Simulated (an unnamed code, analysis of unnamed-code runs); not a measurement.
Records of electronic-structure calculations.

Optical cycle of V_Si-V_C (Si site 2) basal in SiC (P6_3mc), charge 0. The cell holds 254 atoms: 127 Si and 127 C. Cell: a = 12.377 Å, b = 12.377 Å, c = 20.258 Å, α = 90.0°, β = 90.0°, γ = 120.0°. It derives from SiC (space group P6_3mc). Nearest the centre at fractional (0.292, 0.333, 0.609): Si74 at 2.40 Å, Si10 at 2.40 Å, Si84 at 2.42 Å, C93 at 2.56 Å, C171 at 2.60 Å, C107 at 2.61 Å, Si89 at 2.98 Å, C155 at 3.20 Å. The calculation used plane-wave PAW DFT, PBE; Delta-SCF with one electron moved between two levels, relaxation of all atoms (and 4 further levels or steps) in the unnamed code and analysis of the unnamed code runs 0.2.0, with cutoff 420 eV, 1×1×1 k-mesh, smearing width 0.01 eV, host energy dense -443.581 eV/atom, host miss at planned k 0.0320435 eV/atom, planned k 1x1x1 Gamma-centred, transition between two localised levels, KS gap 1.2179 eV, participation (23.5055, 5.55071), PAW set soft 2, cell from the host's, relaxed in a run of its own in one of its runs. The zero-phonon energy (PBE) is 1.11 eV. The vertical absorption is 1.27 eV and the vertical emission is 0.99 eV. The Stokes shift is 0.28 eV, the ΔQ is 0.84 amu½ Å and the Huang–Rhys factor on the line (ground state) is 3.2. The phonon energy of the effective mode is 37 meV and the radiative lifetime is 39 ns. It took 13 runs, 67 s in all on 1 × NVIDIA GB200 with 12 threads of Arm Neoverse V2, shared host (the runs of this entry). V_Si-V_C at charge 0 has its zero-phonon energy at 1.11 eV under PBE, absorbs at 1.27 eV and emits at 0.99 eV. From the lower to the upper state's minimum the largest moves are about 0.10 Å, by 2 C atoms, 2.5 Å from the defect's centre. The run is spin-polarised, with a total moment of 2.00 μB a cell (absolute 2.25). One k-point samples the zone, so gaps and level spacings can miss the band edges. The program's warnings: band table not solved further and moment headroom below auto. The transition's oscillator strength, for one electron, is 0.20. Dipoles at one k-point of a small cell are rough, and the lifetime can be off by several times. Keep in mind: PBE makes the gap too small and tends to spread out bound carriers.

[Hosts, paths, dates, database ids (printed as entryN), source tags and the programs' standing remarks are cut or masked in the printed files.]
